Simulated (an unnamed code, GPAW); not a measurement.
## An Al chain with one Si atom in line: relaxation, then transmission at several levels

How well does an Al chain with one Si atom in line conduct once its atoms have relaxed, and how much do cheaper levels lose?

Calculated with GPAW 26.7.0 and the unnamed code; unnamed-code plane waves; relaxation of the junction with the lead ends held; PAW set soft_1, in the first sound run; inputs show where later runs differ.

**1. Starting point**

The cell holds 15 atoms: 14 Al and 1 Si. Its edges and angles: a = 9.000 Å, b = 9.000 Å, c = 35.748 Å, α = 90.0°, β = 90.0°, γ = 90.0°. Regions: left lead, 7 atoms (7 Al); channel, 1 atom (1 Si); right lead, 7 atoms (7 Al). Vacuum lies along a and b. The structure is stacked along c, and the current runs across the ab planes.

As a file:

```cif
data_structure
_symmetry_space_group_name_H-M 'P 1'
_symmetry_Int_Tables_number 1
_cell_length_a 9.0000
_cell_length_b 9.0000
_cell_length_c 35.7478
_cell_angle_alpha 90.000
_cell_angle_beta 90.000
_cell_angle_gamma 90.000
_cell_volume 2895.57
loop_
_atom_site_label
_atom_site_type_symbol
_atom_site_fract_x
_atom_site_fract_y
_atom_site_fract_z
_atom_site_occupancy
Al1 Al 0.50000 0.50000 0.03357 1
Al2 Al 0.50000 0.50000 0.10071 1
Al3 Al 0.50000 0.50000 0.16784 1
Al4 Al 0.50000 0.50000 0.23498 1
Al5 Al 0.50000 0.50000 0.30212 1
Al6 Al 0.49523 0.49688 0.36958 1
Al7 Al 0.49825 0.50175 0.43707 1
Si8 Si 0.49519 0.50339 0.49950 1
Al9 Al 0.50698 0.50243 0.56316 1
Al10 Al 0.50067 0.50072 0.63102 1
Al11 Al 0.50000 0.50000 0.69788 1
Al12 Al 0.50000 0.50000 0.76502 1
Al13 Al 0.50000 0.50000 0.83216 1
Al14 Al 0.50000 0.50000 0.89929 1
Al15 Al 0.50000 0.50000 0.96643 1
```

**2. Relaxation**

Transmission follows bond lengths closely, so the atoms between the held lead ends are relaxed first, from a slightly shaken start that lets symmetry break.

input.yaml reads:

```yaml
crystal:
  lattice:
    - [9.0, 0.0, 0.0]
    - [0.0, 9.0, 0.0]
    - [0.0, 0.0, 35.7478]
  atoms:
    - { symbol: Al, position: [0.5, 0.5, 0.0335684993] }
    - { symbol: Al, position: [0.5, 0.5, 0.100705498] }
    - { symbol: Al, position: [0.5, 0.5, 0.1678424966] }
    - { symbol: Al, position: [0.5, 0.5, 0.2349794952] }
    - { symbol: Al, position: [0.5, 0.5, 0.3021164939] }
    - { symbol: Al, position: [0.4952304233, 0.4968781743, 0.3695840905] }
    - { symbol: Al, position: [0.4982530446, 0.501752054, 0.4370680072] }
    - { symbol: Si, position: [0.4951882287, 0.5033902126, 0.4995001242] }
    - { symbol: Al, position: [0.5069802833, 0.5024289631, 0.5631571822] }
    - { symbol: Al, position: [0.500671626, 0.5007165931, 0.6310230432] }
    - { symbol: Al, position: [0.5, 0.5, 0.6978835061] }
    - { symbol: Al, position: [0.5, 0.5, 0.7650205048] }
    - { symbol: Al, position: [0.5, 0.5, 0.8321575034] }
    - { symbol: Al, position: [0.5, 0.5, 0.899294502] }
    - { symbol: Al, position: [0.5, 0.5, 0.9664315007] }
kpoints:
  mp_grid: { grid: [1, 1, 2] }
hamiltonian:
  xc: pbe
  pseudopotentials: { kind: paw, paw: { folder: soft_1 } }
scf:
  occupations: { method: fermi_dirac, width: 0.1 }
relax:
  f_tol: 0.03
  max_steps: 80
  constraints: [{ sites: [0, 1, 2, 3, 4, 10, 11, 12, 13, 14] }]
```

The run is started by

```sh
dft run input.yaml --threads 4 --pin off --max-ram 8192MiB --backend cpu --events-out ev --progress --plain --runs-dir out
```

Numbers of over 12 decimals in the logs are rounded to 6 here.

The program printed:

```text
Engine: dft, aarch64-unknown-linux-gnu
Pseudopotentials: kind: paw
Pseudopotential: Al, paw, valence charge 3, recommended cutoff 420 eV (normal), soft_1/Al.paw
Pseudopotential: Si, paw, valence charge 4, recommended cutoff 420 eV (normal), soft_1/Si.paw
Functional definition: PBE
  parameter kappa = 0.804
  parameter beta = 0.066725
  exchange = pbe_x(kappa = kappa, mu = beta*pi^2/3)
  correlation = pbe_c(beta = beta)
Crystal: 15 atoms, lattice volume = 2895.572 Å³
Basis set: ecut = 420 eV, 56523 PW (Γ), exchange–correlation on 128×128×480 points (8 copies of the dense FFT grid, shifted against one another)
Bands: 38, of which v1, the nominal top of the filled ones, is band 23 counted from 1 (22 counted from 0)
Symmetry: 1 space group operations
Space group: P1 (ITA 1), of the structure as read, at distance tolerance 1.4e-4 Å
k-points: 2
Non-local potential: Al, projectors of the file, l = 0: 2, l = 1: 2, l = 2: 1
Non-local potential: Si, projectors of the file, l = 0: 2, l = 1: 2, l = 2: 1
PAW form: soft (Blöchl's): semilocal exchange-correlation on the pseudo side does not see the compensation charge
PAW one-centre angular grid: Al, 110 points (default); XC on 64 Gauss nodes
PAW one-centre angular grid: Si, 110 points (default); XC on 64 Gauss nodes
Initial density: superposition of atomic densities (neutral atoms: chi_scale 0, normalization atom)
Initial wavefunctions: pseudopotential atomic-orbital guess
Functional: x = pbe(κ = 0.804, μ = 0.219515), c = pbe(β = 0.066725)
SCF iter   1: F=—  HF=-8135.798343 eV  |F-HF|=—  |Δ(HF+E_count)|=         —  Δρ=1.40e-2  dr2=1.21e1  ethr=3.10e-3  ⟨swp⟩=8.0  Hψ=423  notcnv=0
preconditioner: auto → LDOS  [metal: Δε(μ)=0.126 eV  Ē_g=4.267 eV  σ=0.100 eV  W_gap=0.30  n_scr=110 (ndim 8)  ℏωp=4.6 eV  f_vac=0.542  D(μ)=19.77/eV (n_scr^D=68)  β→1.0]
SCF iter   2: F=—  HF=-8134.153000 eV  |F-HF|=—  |Δ(HF+E_count)|=    1.65e0  Δρ=8.93e-3  dr2=2.27e1  ethr=3.10e-3  ⟨swp⟩=4.0  Hψ=228  notcnv=0
SCF iter   3: F=—  HF=-8132.795860 eV  |F-HF|=—  |Δ(HF+E_count)|=    1.36e0  Δρ=1.84e-3  dr2=5.27e-1  ethr=3.10e-3  ⟨swp⟩=4.0  Hψ=172  notcnv=0
SCF iter   4: F=—  HF=-8132.790054 eV  |F-HF|=—  |Δ(HF+E_count)|=   5.81e-3  Δρ=7.09e-4  dr2=1.14e-1  ethr=1.14e-3  ⟨swp⟩=1.5  Hψ=98  notcnv=0
SCF iter   5: F=—  HF=-8132.791512 eV  |F-HF|=—  |Δ(HF+E_count)|=   1.46e-3  Δρ=2.71e-4  dr2=1.41e-2  ethr=2.47e-4  ⟨swp⟩=1.0  Hψ=76  notcnv=0
SCF iter   6: F=—  HF=-8132.791683 eV  |F-HF|=—  |Δ(HF+E_count)|=   1.71e-4  Δρ=1.41e-4  dr2=6.76e-3  ethr=3.06e-5  ⟨swp⟩=2.5  Hψ=125  notcnv=0
SCF iter   7: F=—  HF=-8132.791538 eV  |F-HF|=—  |Δ(HF+E_count)|=   1.45e-4  Δρ=5.27e-5  dr2=8.08e-4  ethr=1.47e-5  ⟨swp⟩=1.0  Hψ=76  notcnv=0
SCF iter   8: F=—  HF=-8132.791501 eV  |F-HF|=—  |Δ(HF+E_count)|=   3.73e-5  Δρ=1.96e-5  dr2=4.72e-5  ethr=1.76e-6  ⟨swp⟩=2.0  Hψ=80  notcnv=0
SCF iter   9: F=-8132.791489 eV  HF=-8132.791497 eV  |F-HF|=7.38e-6  |Δ(HF+E_count)|=   3.86e-6  Δρ=6.71e-6  dr2=9.79e-6  ethr=4.89e-8  ⟨swp⟩=5.0  Hψ=243  notcnv=0
SCF 1 converged in 9 iterations: F = -8132.791489 eV  dr2 = 9.79e-6
  greatest PAW one-centre occupation: 0.649 electrons in one spin orbital (limit 2), on the Si atom at site 7 (counted from 0), in its partial waves of l = 0
relax step   1: F+E_penalty+E_count = -8132.79148927 eV  Δ(F+E_penalty+E_count) = +0.000e0 eV  max|allowed force component| = 5.090e-1 eV/Å  Δτ_max = 0.0000 Å  (9 SCF iters, dr2 threshold 2.25e-5 eV, accepted)
Initial density: handed on by an earlier stage of this run
Initial wavefunctions: those handed on with the density
iter 1 solved again at ethr=9.08e-5 eV; its pass at ethr=3.10e-3 eV (dr2=4.18e-2 eV) is discarded
SCF iter   1: F=—  HF=-8132.812418 eV  |F-HF|=—  |Δ(HF+E_count)|=         —  Δρ=4.51e-4  dr2=4.22e-2  ethr=9.08e-5  ⟨swp⟩=1.0  Hψ=215  notcnv=0
preconditioner: auto → LDOS  [metal: Δε(μ)=0.077 eV  Ē_g=3.999 eV  σ=0.100 eV  W_gap=0.19  n_scr=110 (ndim 8)  ℏωp=4.6 eV  f_vac=0.590  D(μ)=19.52/eV (n_scr^D=68)  β→1.0]
SCF iter   2: F=—  HF=-8132.809842 eV  |F-HF|=—  |Δ(HF+E_count)|=   2.58e-3  Δρ=3.14e-4  dr2=1.86e-2  ethr=9.08e-5  ⟨swp⟩=2.0  Hψ=90  notcnv=0
SCF iter   3: F=—  HF=-8132.807780 eV  |F-HF|=—  |Δ(HF+E_count)|=   2.06e-3  Δρ=4.90e-5  dr2=4.34e-4  ethr=4.04e-5  ⟨swp⟩=2.0  Hψ=80  notcnv=0
SCF iter   4: F=—  HF=-8132.807709 eV  |F-HF|=—  |Δ(HF+E_count)|=   7.18e-5  Δρ=2.09e-5  dr2=4.85e-5  ethr=9.43e-7  ⟨swp⟩=2.0  Hψ=110  notcnv=0
SCF iter   5: F=-8132.807705 eV  HF=-8132.807706 eV  |F-HF|=1.19e-6  |Δ(HF+E_count)|=   2.81e-6  Δρ=6.15e-6  dr2=3.40e-6  ethr=3.52e-8  ⟨swp⟩=5.0  Hψ=281  notcnv=0
SCF 2 converged in 5 iterations: F = -8132.807705 eV  dr2 = 3.40e-6
  greatest PAW one-centre occupation: 0.650 electrons in one spin orbital (limit 2), on the Si atom at site 7 (counted from 0), in its partial waves of l = 0
relax step   2: F+E_penalty+E_count = -8132.80770460 eV  Δ(F+E_penalty+E_count) = -1.622e-2 eV  max|allowed force component| = 1.326e-1 eV/Å  Δτ_max = 0.0240 Å  (5 SCF iters, dr2 threshold 1.62e-5 eV, accepted)
iter 1 solved again at ethr=2.68e-4 eV; its pass at ethr=3.10e-3 eV (dr2=1.23e-1 eV) is discarded
SCF iter   1: F=—  HF=-8132.895534 eV  |F-HF|=—  |Δ(HF+E_count)|=         —  Δρ=7.68e-4  dr2=1.03e-1  ethr=2.68e-4  ⟨swp⟩=1.0  Hψ=306  notcnv=0
preconditioner: auto → LDOS  [metal: Δε(μ)=0.075 eV  Ē_g=3.993 eV  σ=0.100 eV  W_gap=0.18  n_scr=110 (ndim 8)  ℏωp=4.6 eV  f_vac=0.589  D(μ)=19.50/eV (n_scr^D=68)  β→1.0]
SCF iter   2: F=—  HF=-8132.887874 eV  |F-HF|=—  |Δ(HF+E_count)|=   7.66e-3  Δρ=4.68e-4  dr2=3.47e-2  ethr=2.23e-4  ⟨swp⟩=2.5  Hψ=114  notcnv=0
SCF iter   3: F=—  HF=-8132.884341 eV  |F-HF|=—  |Δ(HF+E_count)|=   3.53e-3  Δρ=1.24e-4  dr2=2.16e-3  ethr=7.55e-5  ⟨swp⟩=2.5  Hψ=117  notcnv=0
SCF iter   4: F=—  HF=-8132.884204 eV  |F-HF|=—  |Δ(HF+E_count)|=   1.37e-4  Δρ=3.01e-5  dr2=1.17e-4  ethr=4.69e-6  ⟨swp⟩=2.0  Hψ=86  notcnv=0
SCF iter   5: F=—  HF=-8132.884170 eV  |F-HF|=—  |Δ(HF+E_count)|=   3.37e-5  Δρ=1.03e-5  dr2=8.21e-6  ethr=2.54e-7  ⟨swp⟩=2.0  Hψ=109  notcnv=0
SCF iter   6: F=—  HF=-8132.884172 eV  |F-HF|=—  |Δ(HF+E_count)|=   2.18e-6  Δρ=3.65e-6  dr2=1.25e-6  ethr=2.39e-9  ⟨swp⟩=6.0  Hψ=302  notcnv=0
SCF iter   7: F=-8132.884172 eV  HF=-8132.884172 eV  |F-HF|=5.16e-8  |Δ(HF+E_count)|=   1.10e-7  Δρ=1.46e-6  dr2=1.72e-7  ethr=2.39e-9  ⟨swp⟩=5.0  Hψ=237  notcnv=0
SCF 3 converged in 7 iterations: F = -8132.884172 eV  dr2 = 1.72e-7
  greatest PAW one-centre occupation: 0.656 electrons in one spin orbital (limit 2), on the Si atom at site 7 (counted from 0), in its partial waves of l = 0
relax step   3: F+E_penalty+E_count = -8132.88417232 eV  Δ(F+E_penalty+E_count) = -7.647e-2 eV  max|allowed force component| = 4.341e-1 eV/Å  Δτ_max = 0.1999 Å  (7 SCF iters, dr2 threshold 1.10e-6 eV, accepted)
[... from here on, the SCF cycles and remarks between the steps are left out ...]
relax step   4: F+E_penalty+E_count = -8133.04149432 eV  Δ(F+E_penalty+E_count) = -1.573e-1 eV  max|allowed force component| = 4.955e-1 eV/Å  Δτ_max = 0.1950 Å  (5 SCF iters, dr2 threshold 1.28e-5 eV, accepted)
relax step   5: F+E_penalty+E_count = -8133.17258825 eV  Δ(F+E_penalty+E_count) = -1.311e-1 eV  max|allowed force component| = 3.445e-1 eV/Å  Δτ_max = 0.1937 Å  (5 SCF iters, dr2 threshold 1.00e-4 eV, accepted)
relax step   6: F+E_penalty+E_count = -8133.21943750 eV  Δ(F+E_penalty+E_count) = -4.685e-2 eV  max|allowed force component| = 1.718e-1 eV/Å  Δτ_max = 0.1930 Å  (5 SCF iters, dr2 threshold 5.74e-5 eV, accepted)
relax step   7: F+E_penalty+E_count = -8133.24395452 eV  Δ(F+E_penalty+E_count) = -2.452e-2 eV  max|allowed force component| = 7.335e-2 eV/Å  Δτ_max = 0.2000 Å  (7 SCF iters, dr2 threshold 7.35e-6 eV, accepted)
relax step   8: F+E_penalty+E_count = -8133.25550348 eV  Δ(F+E_penalty+E_count) = -1.155e-2 eV  max|allowed force component| = 4.514e-2 eV/Å  Δτ_max = 0.1950 Å  (7 SCF iters, dr2 threshold 9.80e-7 eV, accepted)
relax step   9: F+E_penalty+E_count = -8133.26142085 eV  Δ(F+E_penalty+E_count) = -5.917e-3 eV  max|allowed force component| = 2.561e-2 eV/Å  Δτ_max = 0.1956 Å  (8 SCF iters, accepted)
relax step  10: F+E_penalty+E_count = -8133.26121786 eV  Δ(F+E_penalty+E_count) = +2.030e-4 eV  max|allowed force component| = 2.302e-2 eV/Å  Δτ_max = 0.1211 Å  (7 SCF iters, accepted)
SCF iter   1: F=—  HF=-8133.262611 eV  |F-HF|=—  |Δ(HF+E_count)|=         —  Δρ=2.20e-4  dr2=3.49e-3  ethr=1.70e-4  ⟨swp⟩=2.5  Hψ=192  notcnv=0
preconditioner: auto → LDOS  [metal: Δε(μ)=0.127 eV  Ē_g=3.892 eV  σ=0.100 eV  W_gap=0.30  n_scr=110 (ndim 8)  ℏωp=4.6 eV  f_vac=0.585  D(μ)=20.28/eV (n_scr^D=84)  β→1.0]
SCF iter   2: F=—  HF=-8133.262241 eV  |F-HF|=—  |Δ(HF+E_count)|=   3.70e-4  Δρ=5.98e-5  dr2=2.54e-4  ethr=7.59e-6  ⟨swp⟩=2.0  Hψ=96  notcnv=0
SCF iter   3: F=—  HF=-8133.262331 eV  |F-HF|=—  |Δ(HF+E_count)|=   9.04e-5  Δρ=2.17e-5  dr2=5.73e-5  ethr=5.53e-7  ⟨swp⟩=2.0  Hψ=110  notcnv=0
SCF iter   4: F=—  HF=-8133.262248 eV  |F-HF|=—  |Δ(HF+E_count)|=   8.34e-5  Δρ=9.95e-6  dr2=8.63e-6  ethr=1.25e-7  ⟨swp⟩=3.0  Hψ=131  notcnv=0
SCF iter   5: F=—  HF=-8133.262248 eV  |F-HF|=—  |Δ(HF+E_count)|=   4.29e-7  Δρ=3.36e-6  dr2=1.07e-6  ethr=1.88e-8  ⟨swp⟩=3.0  Hψ=137  notcnv=0
SCF iter   6: F=—  HF=-8133.262248 eV  |F-HF|=—  |Δ(HF+E_count)|=   8.10e-8  Δρ=1.03e-6  dr2=1.34e-7  ethr=2.32e-9  ⟨swp⟩=2.0  Hψ=78  notcnv=0
SCF iter   7: F=-8133.262248 eV  HF=-8133.262248 eV  |F-HF|=1.32e-8  |Δ(HF+E_count)|=   2.41e-8  Δρ=3.98e-7  dr2=2.11e-8  ethr=2.17e-10  ⟨swp⟩=5.0  Hψ=254  notcnv=0
SCF 11 converged in 7 iterations: F = -8133.262248 eV  dr2 = 2.11e-8
relax step  11: F+E_penalty+E_count = -8133.26224813 eV  Δ(F+E_penalty+E_count) = -1.030e-3 eV  max|allowed force component| = 7.219e-3 eV/Å  Δτ_max = 0.0398 Å  (7 SCF iters, accepted)
SCF converged after 7 iterations
Free energy (F): -8133.262248 eV
Harris-Foulkes:  -8133.262248 eV  (|F-HF|=1.32e-8)
Internal energy: -8132.590647 eV  (E = F + TS)
E sigma→0 (E₀):  -8132.926448 eV
Entropy (-TS):   -0.671601 eV (-44.773 meV/atom)
Fermi energy:    -3.085372 eV
--- Per-component energies (eV) ---
  E_band       = -282.586328
  E_kinetic    = 298.951835
  E_local      = -1461.248815  (includes V_loc(G=0)·N_el)
  E_nonlocal   = 173.971092
  E_hartree    = 575.989398
  E_xc         = -539.578448
  E_vxc        = -395.018404  (∫ρ·V_xc dr)
  E_paw        = -7083.678862  (= ΣΔE_a)
  E_vpaw       = -51.221646  (= ΣTr[D̂ρ^β])
  E_aug_tail   = 0.000019  (compensation charges beyond the density's cutoff)
  E_ewald      = -96.996866
  E_smearing   = -0.671601  (= −TS)
  E_closure    = -0.000000  (closes the sum)
  Σ components = -8133.262248   (vs F -8133.262248, Δ=0.00e0)
--- Forces (eV/Å), atoms counted from 1 ---
  atom   1  Al    -0.00071179     0.00022527    -0.00875295
  atom   2  Al    -0.02204867     0.00156672    -0.02291216
  atom   3  Al     0.10029593    -0.00709170    -0.01041876
  atom   4  Al    -0.19679955     0.01356131    -0.08258718
  atom   5  Al     0.11843583    -0.00744539     0.76359199
  atom   6  Al    -0.00080294    -0.00168260    -0.00593127
  atom   7  Al     0.00012445     0.00172138     0.00510897
  atom   8  Si     0.00372699    -0.00000240     0.00333556
  atom   9  Al    -0.00014974    -0.00215520    -0.00208733
  atom  10  Al     0.00032584     0.00134878     0.00721857
  atom  11  Al     0.11712764    -0.00652902    -0.77070159
  atom  12  Al    -0.19707267     0.01090041     0.08251668
  atom  13  Al     0.10032997    -0.00553773     0.01001197
  atom  14  Al    -0.02200326     0.00130012     0.02291938
  atom  15  Al    -0.00077366    -0.00017749     0.00866624
  max |Σ_I F_I| component: 2.19e-5 eV/Å
--- Relaxed structure (11 steps of the walk, 11 accepted, 0 SCFs on fresh bases) ---
  F+E_penalty+E_count = -8133.26224813 eV   max|allowed force component| = 7.219e-3 eV/Å
  atoms:
    - { symbol: Al, position: [0.5, 0.5, 0.033568] }
    - { symbol: Al, position: [0.5, 0.5, 0.100705498] }
    - { symbol: Al, position: [0.5, 0.5, 0.1678424966] }
    - { symbol: Al, position: [0.5, 0.5, 0.2349794952] }
    - { symbol: Al, position: [0.5, 0.5, 0.302116] }
    - { symbol: Al, position: [0.425049, 0.505177, 0.370675] }
    - { symbol: Al, position: [0.468902, 0.501965, 0.442866] }
    - { symbol: Si, position: [0.338636, 0.509806, 0.499919] }
    - { symbol: Al, position: [0.468631, 0.502288, 0.557027] }
    - { symbol: Al, position: [0.425008, 0.504367, 0.629280] }
    - { symbol: Al, position: [0.5, 0.5, 0.697884] }
    - { symbol: Al, position: [0.5, 0.5, 0.7650205048] }
    - { symbol: Al, position: [0.5, 0.5, 0.832158] }
    - { symbol: Al, position: [0.5, 0.5, 0.899295] }
    - { symbol: Al, position: [0.5, 0.5, 0.966432] }
```

The job ended after 43 s (4 threads of Arm Neoverse V1, shared host; peak memory 2.1 GiB; 2.7 min of CPU time).

The steps of the relaxation:

```
step  energy less that of the first step (eV)  largest force component (eV/Å)
   1                                   0.0000                          0.5090
   2                                  -0.0162                          0.1326
   3                                  -0.0927                          0.4341
   4                                  -0.2500                          0.4955
   5                                  -0.3811                          0.3445
   6                                  -0.4279                          0.1718
   7                                  -0.4525                          0.0733
   8                                  -0.4640                          0.0451
   9                                  -0.4699                          0.0256
  10                                  -0.4697                          0.0230
  11                                  -0.4708                          0.0072
```

The atoms that moved most (Å):

```
atom      dx      dy      dz  length
 Si8  -1.409   0.058   0.015   1.410
Al10  -0.681   0.033  -0.062   0.685
 Al6  -0.632   0.075   0.039   0.637
 Al9  -0.345  -0.001  -0.219   0.409
 Al7  -0.264   0.002   0.207   0.336
```

Final coordinates:

```cif
data_structure
_symmetry_space_group_name_H-M 'P 1'
_symmetry_Int_Tables_number 1
_cell_length_a 9.0000
_cell_length_b 9.0000
_cell_length_c 35.7478
_cell_angle_alpha 90.000
_cell_angle_beta 90.000
_cell_angle_gamma 90.000
_cell_volume 2895.57
loop_
_atom_site_label
_atom_site_type_symbol
_atom_site_fract_x
_atom_site_fract_y
_atom_site_fract_z
_atom_site_occupancy
Al1 Al 0.50000 0.50000 0.03357 1
Al2 Al 0.50000 0.50000 0.10071 1
Al3 Al 0.50000 0.50000 0.16784 1
Al4 Al 0.50000 0.50000 0.23498 1
Al5 Al 0.50000 0.50000 0.30212 1
Al6 Al 0.42505 0.50518 0.37067 1
Al7 Al 0.46890 0.50196 0.44287 1
Si8 Si 0.33864 0.50981 0.49992 1
Al9 Al 0.46863 0.50229 0.55703 1
Al10 Al 0.42501 0.50437 0.62928 1
Al11 Al 0.50000 0.50000 0.69788 1
Al12 Al 0.50000 0.50000 0.76502 1
Al13 Al 0.50000 0.50000 0.83216 1
Al14 Al 0.50000 0.50000 0.89929 1
Al15 Al 0.50000 0.50000 0.96643 1
```

This step gave:

| Item | Value |
| --- | --- |
| free energy | -8133.2622 eV |
| smearing term TS | 0.6716 eV |
| symmetry operations | 1 |

The relaxation lowered the energy of the cell by 0.471 eV.

(Part 1 of 4 ends here.)

[Logs are printed without paths, hosts, clocks, repeated set-up lines and the standing remarks that a program may print on its own settings, such as how far it seeks lower states.]

[Hosts, paths, dates, database ids (printed as entryN), source tags and the programs' standing remarks are cut or masked in the printed files.]
